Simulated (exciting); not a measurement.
# Core excitons at the Mg K edge of CsMgF3, part 2 of 3

How far do the exchange and direct terms reshape the Mg K edge of CsMgF3?

exciting sodium; X-ray absorption, core-level Bethe-Salpeter equation, exchange and statically screened direct term, Tamm-Dancoff, all-electron LAPW+lo LDA.

So far. Step 3 (A richer basis for the empty states): Against the first ground state the total energy moves by -8 meV an atom and the gap by -0.01 eV.

## 4. Screening, kernels and BSE for Mg atom 2

The absorber has 6 F at 2.13 Å (octahedral, site symmetry m-3m).

Contents of input.xml:

```
<input>
  <title>CsMgF3</title>
  <structure speciespath="." autormt="false" epslat="1.0e-5">
    <crystal>
      <basevect>8.0356956264 0.0000000000 0.0000000000</basevect>
      <basevect>0.0000000000 8.0356956264 0.0000000000</basevect>
      <basevect>0.0000000000 0.0000000000 8.0356956264</basevect>
    </crystal>
    <species speciesfile="Cs.xml" rmt="2.464">
      <atom coord="0.0000000000 0.0000000000 0.0000000000"/>
    </species>
    <species speciesfile="Mg.xml" rmt="2.240">
      <atom coord="0.5000000000 0.5000000000 0.5000000000"/>
    </species>
    <species speciesfile="F.xml" rmt="1.657">
      <atom coord="0.5000000000 0.5000000000 0.0000000000"/>
      <atom coord="0.5000000000 0.0000000000 0.5000000000"/>
      <atom coord="0.0000000000 0.5000000000 0.5000000000"/>
    </species>
  </structure>
  <groundstate do="skip" xctype="LDA_PW" ngridk="4 4 4" rgkmax="7" gmaxvr="14" nempty="8" swidth="0.001" maxscl="100" epsengy="1e-5"/>
  <xs xstype="BSE" ngridk="4 4 4" ngridq="4 4 4" vkloff="0.097 0.273 0.493" rgkmax="7" nempty="44" gqmax="3" lmaxapwwf="5" lmaxemat="2" broad="0.01654" tevout="true">
    <energywindow intv="45.554 47.171" points="440"/>
    <screening screentype="full" nempty="66"/>
    <BSE xas="true" xasspecies="2" xasatom="1" xasedge="K" bsetype="singlet" nstlxas="1 40"/>
    <qpointset>
      <qpoint>0 0 0</qpoint>
    </qpointset>
    <plan>
      <doonly task="xsgeneigvec"/>
      <doonly task="writepmatxs"/>
      <doonly task="scrgeneigvec"/>
      <doonly task="scrwritepmat"/>
      <doonly task="screen"/>
      <doonly task="scrcoulint"/>
      <doonly task="exccoulint"/>
    </plan>
  </xs>
</input>
```

Contents of input.xml for the last start (plan only):

```
  <plan>
    <doonly task="bse"/>
  </plan>
```

On the command line:

```console
$ OMP_NUM_THREADS=1 mpirun -n 4 exciting
$ OMP_NUM_THREADS=4 exciting
```

Numbers of over 12 decimals in the logs are rounded to 6 here.

The program printed:

```text
| EXCITING SODIUM started for task xsgeneigvec ( 301)                          =
One-shot GS runs for BSE calculations
One-shot GS runs for k+qmt/2 grids
Info(xsgeneigvec): Generating eigenvectors for Q-point      1
Info(xsgeneigvec): Generation of eigenvectors finished
| EXCITING SODIUM started for task writepmatxs ( 320)                          =
Info(writepmatxs): Momentum matrix elements finished
| EXCITING SODIUM started for task scrgeneigvec ( 401)                         =
One-shot GS runs for BSE calculations
One-shot GS runs for k+qmt/2 grids
Info(xsgeneigvec): Generating eigenvectors for Q-point      1
Using screening GS parameters.
Info(xsgeneigvec): Generation of eigenvectors finished
| EXCITING SODIUM started for task scrwritepmat ( 420)                         =
Info(writepmatxs): Momentum matrix elements finished
Info(scrwritepmat): Momentum matrix elements for screening finished
| EXCITING SODIUM started for task screen ( 430)                               =
Info(screenlauncher): Calculating screening for unshifted q-grid.
Info(screenlauncher): Number of q points:      10
Info(screenlauncher): lowest (partially)  unoccupied state:     26
Info(screenlauncher): highest (partially) occupied state  :     25
Info(screenlauncher): number of occupied states considered:   25
Info(screenlauncher): number of unoccupied states considered:   67
Info(screenlauncher): Starting loop over q-points
Info(screenlauncher): Screening for unshifted q-grid finished
Info(screenlauncher): Screening finished
| EXCITING SODIUM started for task scrcoulint ( 440)                           =
Info(scrcoulintlauncher): Setting up screened Coulomb interaction matrix W.
Info(scrcoulintlauncher): Using momentum transfer vectors from list :   1 to  1
Info(scrcoulintlauncher): Calculating screened Coulomb interaction matrix W
Info(scrcoulintlauncher): Momentum transfer list index: iqmt=  1
Info(scrcoulintlauncher): Momentum transfer: vqmtl=   0.000   0.000   0.000
Info(scrcoulintlauncher): Calculating RR block of W
Info(scrcoulint): Inspecting occupations...
Info(setranges_modxs): Number of non-reduced k-points:       64
Info(setranges_modxs): Number of states considered:       70
Info(setranges_modxs): Number of (partially) occupied states:        2
Info(setranges_modxs): Highest (partially) occupied states:       25
Info(setranges_modxs): Number of (partially) unoccupied states:       45
Info(setranges_modxs): Lowest (partially) unoccupied states:       26
Info(scrcoulint): Selecting transitions...
Info(select_transitions): Inspecting transitions in the  band interval:
  lowest occupied state:   1
  highest occupied state:   2
  lowest unoccupied state:  26
  highest unoccupied state:  65
  Opening gap with a scissor of:      0.000/H      0.000/eV
Info(select_transitions): Number of participating transitions:    5120
Info(scrcoulint): Size of file SCCLI will be about     0.198364 GB
Info(scrcoulint): Using q-grid
Info(scrcoulint): Number of reduced q-points:     10
Info(scrcoulint): Number of non-reduced q-points:     64
Info(scrcoulint): Calculating W(G1,G2,qr) fourier coefficients
Info(scrcoulint): Calculating W matrix elements
Info(scrcoulintlauncher): Screened coulomb interaction finished for iqmt=   1
| EXCITING SODIUM started for task exccoulint ( 441)                           =
Info(exccoulintlauncher): Setting up exchange interaction matrix V.
Info(exccoulintlauncher): Using momentum transfer vectors from list :   1 to  1
Info(exccoulintlauncher):Calculating exchange interaction matrix V
Info(exccoulintlauncher): Momentum transfer list index: iqmt=  1
Info(exccoulintlauncher): Momentum transfer: vqmtl=   0.000   0.000   0.000
Info(exccoulintlauncher): Calculating RR block of V
Info(exccoulint): Inspecting occupations...
Info(setranges_modxs): Number of non-reduced k-points:       64
Info(setranges_modxs): Number of states considered:       70
Info(setranges_modxs): Number of (partially) occupied states:        2
Info(setranges_modxs): Highest (partially) occupied states:       25
Info(setranges_modxs): Number of (partially) unoccupied states:       45
Info(setranges_modxs): Lowest (partially) unoccupied states:       26
Info(exccoulint): Selecting transitions...
Info(select_transitions): Inspecting transitions in the  band interval:
  lowest occupied state:   1
  highest occupied state:   2
  lowest unoccupied state:  26
  highest unoccupied state:  65
  Opening gap with a scissor of:      0.000/H      0.000/eV
Info(select_transitions): Number of participating transitions:    5120
Info(exccoulint): Size of file EXCLI will be about     0.198364 GB
Info(exccoulint): Generating plane wave matrix elements for momentum transfer iqmt=   1
  Timing (in seconds)	   :    1075.228
Info(exccoulint): Generating V matrix elements
Info(exccoulint): Zeroing Coulomb potential at G+qmt index:  1
Info(exccoulintlauncher): Exchange interaction finished for iqmt=   1
| EXCITING SODIUM started for task bse ( 445)                                  =
Info(bselauncher): Init time:    1.168858
Info(bselauncher): Setting up and diagonalizing BSE Hamiltonian.
Info(bselauncher): Using momentum transfer vectors from list :   1 to  1
Info(bselauncher): Distributing qmt-points over   1 processes.
Info(bselauncher): BSE type: singlet
Info(bselauncher): Momentum transfer list index: iqmt=  1
Info(bselauncher): Momentum transfer: vqmtl=   0.000   0.000   0.000
Info(bse): Inspecting occupations...
Info(setranges_modxs): Number of non-reduced k-points:       64
Info(setranges_modxs): Number of states considered:       70
Info(setranges_modxs): Number of (partially) occupied states:        2
Info(setranges_modxs): Highest (partially) occupied states:       25
Info(setranges_modxs): Number of (partially) unoccupied states:       45
Info(setranges_modxs): Lowest (partially) unoccupied states:       26
Info(select_transitions): Inspecting transitions in the  band interval:
  lowest occupied state:   1
  highest occupied state:   2
  lowest unoccupied state:  26
  highest unoccupied state:  65
  Opening gap with a scissor of:      0.000/H      0.000/eV
Info(select_transitions): Number of participating transitions:    5120
Info(bse): Selecting transitions...
Info(bse):bsegap (eV):  1251.962258
Info(bse): Assembling BSE matrix
  RR/RA blocks of global BSE-Hamiltonian:
  Size of the Hamiltonian:    5120
  Number of k-points:      64
  Distributing matrix to   1 processes
  Local matrix shape   5120 x  5120
Info(bse): max local RAM needed for BSE matrices ~     0.390625 GB
Info(setup_bse_block): Setting up RR part of hamiltonian
Info(setup_bse_block): Singlet spin state
Info(bse): Diagonalizing RR Hamiltonian (TDA)
Info(bse): Invoking Lapack routine ZHEEVR
      5120 eigen solutions found in the interval:
         i1=       1 i2=    5120
Info(bse): Writing excition energies and oscillator strengths to text file.
Info(makespectrum_dist): Making spectrum using formula for coupling with time reversed AR basis.
Info(makespectrum_dist): Using formalism for vanishing momentum transfer.
Info(writederived): Writing quantities derived from the macroscopic dielectric function.
Info(bselauncher): Spectrum finished for iqmt=  1
Info(bselauncher): All done for BSE type singlet
```

The job ended after 39 min (4 MPI ranks of Intel Xeon at 2.70GHz, shared host).

Wall time by task: xsgeneigvec 19 s, writepmatxs 15 s, scrgeneigvec 15 s, scrwritepmat 9.5 s, screen 4.4 min, scrcoulint 12 min, exccoulint 18 min, bse 2.6 min.

The Mg K spectrum of Mg atom 2 (energy from the Kohn–Sham onset, core level to the lowest empty state found on the meshes used, 1251.59 eV; the ground-state mesh sets it, and the shifted mesh has its lowest transition 0.37 eV above it; Im ε scaled to the maximum of the singlet run; cut below the end of the band set):

```csv
E (eV),Im ε
-4.0,0.02
-3.5,0.03
-3.0,0.03
-2.5,0.05
-2.0,0.07
-1.5,0.11
-1.0,0.22
-0.5,0.55
0.0,0.99
0.5,0.76
1.0,0.43
1.5,0.34
2.0,0.37
2.5,0.36
3.0,0.38
3.5,0.31
4.0,0.33
4.5,0.44
5.0,0.45
5.5,0.35
6.0,0.26
6.5,0.21
7.0,0.18
7.5,0.18
8.0,0.22
8.5,0.23
9.0,0.21
9.5,0.20
10.0,0.19
10.5,0.15
11.0,0.13
11.5,0.12
12.0,0.10
12.5,0.08
13.0,0.07
13.5,0.07
14.0,0.06
14.5,0.06
15.0,0.08
15.5,0.11
16.0,0.12
16.5,0.11
17.0,0.10
17.5,0.09
18.0,0.08
18.5,0.07
19.0,0.07
19.5,0.08
20.0,0.10
20.5,0.14
21.0,0.19
21.5,0.17
22.0,0.13
22.5,0.11
```

Maxima (height): 0.1 eV (1.00), 1.9 eV (0.37), 2.9 eV (0.38), 4.8 eV (0.46), 8.3 eV (0.23), 15.9 eV (0.12) and 21.2 eV (0.19).

The Hamiltonian has 5120 rows. The lowest groups of eigenvalues and the brightest ones, on the scale above (the program counts from the shifted mesh's onset, 0.37 eV higher). Core spinors bring spin-forbidden partners, so dark means forbidden by spin or by symmetry, and the shifted mesh splits states that symmetry would keep together:

```csv
energy (eV),states within 10 meV,relative strength
-3.264,2,dark
-0.458,2,0.17
-0.437,2,0.089
-0.186,2,0.61
-0.106,2,1.00
-0.034,2,0.53
0.170,2,0.64
0.201,2,0.78
0.374,2,0.27
0.651,4,0.34
```

## 5. Independent particles

Changes to input.xml since step 4:

```diff
@@ -24,3 +24,3 @@
     <screening screentype="full" nempty="66"/>
-    <BSE xas="true" xasspecies="2" xasatom="1" xasedge="K" bsetype="singlet" nstlxas="1 40"/>
+    <BSE xas="true" xasspecies="2" xasatom="1" xasedge="K" bsetype="IP" nstlxas="1 40"/>
     <qpointset>
@@ -29,9 +29,3 @@
     <plan>
-      <doonly task="xsgeneigvec"/>
-      <doonly task="writepmatxs"/>
-      <doonly task="scrgeneigvec"/>
-      <doonly task="scrwritepmat"/>
-      <doonly task="screen"/>
-      <doonly task="scrcoulint"/>
-      <doonly task="exccoulint"/>
+      <doonly task="bse"/>
     </plan>
```

On the command line:

```console
$ OMP_NUM_THREADS=4 exciting
```

The program printed:

```text
| EXCITING SODIUM started for task bse ( 445)                                  =
Info(bselauncher): Init time:    1.418710
Info(bselauncher): Setting up and diagonalizing BSE Hamiltonian.
Info(bselauncher): Using momentum transfer vectors from list :   1 to  1
Info(bselauncher): Distributing qmt-points over   1 processes.
Info(bselauncher): BSE type: IP
Info(bselauncher): Momentum transfer list index: iqmt=  1
Info(bselauncher): Momentum transfer: vqmtl=   0.000   0.000   0.000
Info(bse): Inspecting occupations...
Info(setranges_modxs): Number of non-reduced k-points:       64
[...]
highest unoccupied state:  65
  Opening gap with a scissor of:      0.000/H      0.000/eV
Info(select_transitions): Number of participating transitions:    5120
Info(bse): Selecting transitions...
Info(bse):bsegap (eV):  1251.962258
Info(bse): IP requested, nothing much to do
Info(bse): Writing excition energies and oscillator strengths to text file.
Info(makespectrum_dist): Making spectrum using formula for coupling with time reversed AR basis.
Info(makespectrum_dist): Using formalism for vanishing momentum transfer.
Info(writederived): Writing quantities derived from the macroscopic dielectric function.
Info(bselauncher): Spectrum finished for iqmt=  1
Info(bselauncher): All done for BSE type IP
```

The job ended after 3 s (4 threads).

Maxima (height): 8.0 eV (0.40), 9.9 eV (0.34), 11.6 eV (0.46), 13.1 eV (0.39) and 17.8 eV (0.19); 2 lower ones aren't listed. Against the singlet run the r.m.s. difference is 93 %. Moving the earlier curve by +7.8 eV leaves 44 %. The highest maximum lies at 11.6 eV (0.46), against 0.1 eV (1.00).

## 6. Exchange alone

Changes to input.xml since step 5:

```diff
@@ -24,3 +24,3 @@
     <screening screentype="full" nempty="66"/>
-    <BSE xas="true" xasspecies="2" xasatom="1" xasedge="K" bsetype="IP" nstlxas="1 40"/>
+    <BSE xas="true" xasspecies="2" xasatom="1" xasedge="K" bsetype="RPA" nstlxas="1 40"/>
     <qpointset>
```

On the command line:

```console
$ OMP_NUM_THREADS=4 exciting
```

The program printed:

```text
| EXCITING SODIUM started for task bse ( 445)                                  =
Info(bselauncher): Init time:    1.159877
Info(bselauncher): Setting up and diagonalizing BSE Hamiltonian.
Info(bselauncher): Using momentum transfer vectors from list :   1 to  1
Info(bselauncher): Distributing qmt-points over   1 processes.
Info(bselauncher): BSE type: RPA
Info(bselauncher): Momentum transfer list index: iqmt=  1
Info(bselauncher): Momentum transfer: vqmtl=   0.000   0.000   0.000
Info(bse): Inspecting occupations...
Info(setranges_modxs): Number of non-reduced k-points:       64
[...]
Info(setup_bse_block): Setting up RR part of hamiltonian
Info(setup_bse_block): Using RPA approximation
Info(bse): Diagonalizing RR Hamiltonian (TDA)
Info(bse): Invoking Lapack routine ZHEEVR
      5120 eigen solutions found in the interval:
         i1=       1 i2=    5120
Info(bse): Writing excition energies and oscillator strengths to text file.
Info(makespectrum_dist): Making spectrum using formula for coupling with time reversed AR basis.
Info(makespectrum_dist): Using formalism for vanishing momentum transfer.
Info(writederived): Writing quantities derived from the macroscopic dielectric function.
Info(bselauncher): Spectrum finished for iqmt=  1
Info(bselauncher): All done for BSE type RPA
```

Wall time 2.4 min (4 threads).

Maxima (height): 8.0 eV (0.40), 10.0 eV (0.34), 11.6 eV (0.46), 13.1 eV (0.39) and 17.8 eV (0.19); 2 lower ones aren't listed. The spectrum is that of the independent-particle run within 1 %.

## 7. Local-field cutoff

Changed against the first singlet run: cutoff of the kernels (bohr⁻¹) from 3 to 1.5.

Changes to input.xml since step 6:

```diff
@@ -21,6 +21,6 @@
   <groundstate do="skip" xctype="LDA_PW" ngridk="4 4 4" rgkmax="7" gmaxvr="14" nempty="8" swidth="0.001" maxscl="100" epsengy="1e-5"/>
-  <xs xstype="BSE" ngridk="4 4 4" ngridq="4 4 4" vkloff="0.097 0.273 0.493" rgkmax="7" nempty="44" gqmax="3" lmaxapwwf="5" lmaxemat="2" broad="0.01654" tevout="true">
+  <xs xstype="BSE" ngridk="4 4 4" ngridq="4 4 4" vkloff="0.097 0.273 0.493" rgkmax="7" nempty="44" gqmax="1.5" lmaxapwwf="5" lmaxemat="2" broad="0.01654" tevout="true">
     <energywindow intv="45.554 47.171" points="440"/>
     <screening screentype="full" nempty="66"/>
-    <BSE xas="true" xasspecies="2" xasatom="1" xasedge="K" bsetype="RPA" nstlxas="1 40"/>
+    <BSE xas="true" xasspecies="2" xasatom="1" xasedge="K" bsetype="singlet" nstlxas="1 40"/>
     <qpointset>
@@ -29,3 +29,6 @@
     <plan>
-      <doonly task="bse"/>
+      <doonly task="xsgeneigvec"/>
+      <doonly task="screen"/>
+      <doonly task="scrcoulint"/>
+      <doonly task="exccoulint"/>
     </plan>
```

Contents of input.xml for the last start (plan only):

```
  <plan>
    <doonly task="bse"/>
  </plan>
```

On the command line:

```console
$ OMP_NUM_THREADS=1 mpirun -n 4 exciting
$ OMP_NUM_THREADS=4 exciting
```

The program printed:

```text
| EXCITING SODIUM started for task xsgeneigvec ( 301)                          =
One-shot GS runs for BSE calculations
One-shot GS runs for k+qmt/2 grids
Info(xsgeneigvec): Generating eigenvectors for Q-point      1
Info(xsgeneigvec): Generation of eigenvectors finished
| EXCITING SODIUM started for task screen ( 430)                               =
Info(screenlauncher): Calculating screening for unshifted q-grid.
Info(screenlauncher): Number of q points:      10
Info(screenlauncher): lowest (partially)  unoccupied state:     26
[...]
Info(setup_bse_block): Setting up RR part of hamiltonian
Info(setup_bse_block): Singlet spin state
Info(bse): Diagonalizing RR Hamiltonian (TDA)
Info(bse): Invoking Lapack routine ZHEEVR
      5120 eigen solutions found in the interval:
         i1=       1 i2=    5120
Info(bse): Writing excition energies and oscillator strengths to text file.
Info(makespectrum_dist): Making spectrum using formula for coupling with time reversed AR basis.
Info(makespectrum_dist): Using formalism for vanishing momentum transfer.
Info(writederived): Writing quantities derived from the macroscopic dielectric function.
Info(bselauncher): Spectrum finished for iqmt=  1
Info(bselauncher): All done for BSE type singlet
```

The job ended after 12 min (4 MPI ranks).

Wall time by task: xsgeneigvec 20 s, screen 2 min, scrcoulint 5.3 min, exccoulint 1.9 min, bse 2.1 min.

These settings are cheaper. The spectrum differs from the singlet run by 8 % r.m.s. The highest maximum lies at 0.0 eV (1.05), against 0.1 eV (1.00). The kernels miss the short-range part of the Coulomb interaction, its components above their cutoff.

```csv
E (eV),first run,this run
-4.0,0.02,0.02
-3.0,0.03,0.04
-2.0,0.07,0.08
-1.0,0.22,0.26
0.0,0.99,1.05
1.0,0.43,0.43
2.0,0.37,0.38
3.0,0.38,0.37
4.0,0.33,0.30
5.0,0.45,0.39
6.0,0.26,0.23
7.0,0.18,0.16
8.0,0.22,0.20
9.0,0.21,0.20
10.0,0.19,0.19
11.0,0.13,0.13
12.0,0.10,0.10
13.0,0.07,0.07
14.0,0.06,0.06
15.0,0.08,0.08
16.0,0.12,0.12
17.0,0.10,0.10
18.0,0.08,0.08
19.0,0.07,0.07
20.0,0.10,0.10
21.0,0.19,0.19
22.0,0.13,0.14
```

(Part 2 of 3 ends here.)

[Banner, clock and machine lines of the logs are left out without a mark of their own.]

[Logs are printed without paths, hosts, clocks, repeated set-up lines and the standing remarks that a program may print on its own settings, such as how far it seeks lower states.]

[Hosts, paths, dates, database ids (printed as entryN), source tags and the programs' standing remarks are cut or masked in the printed files.]
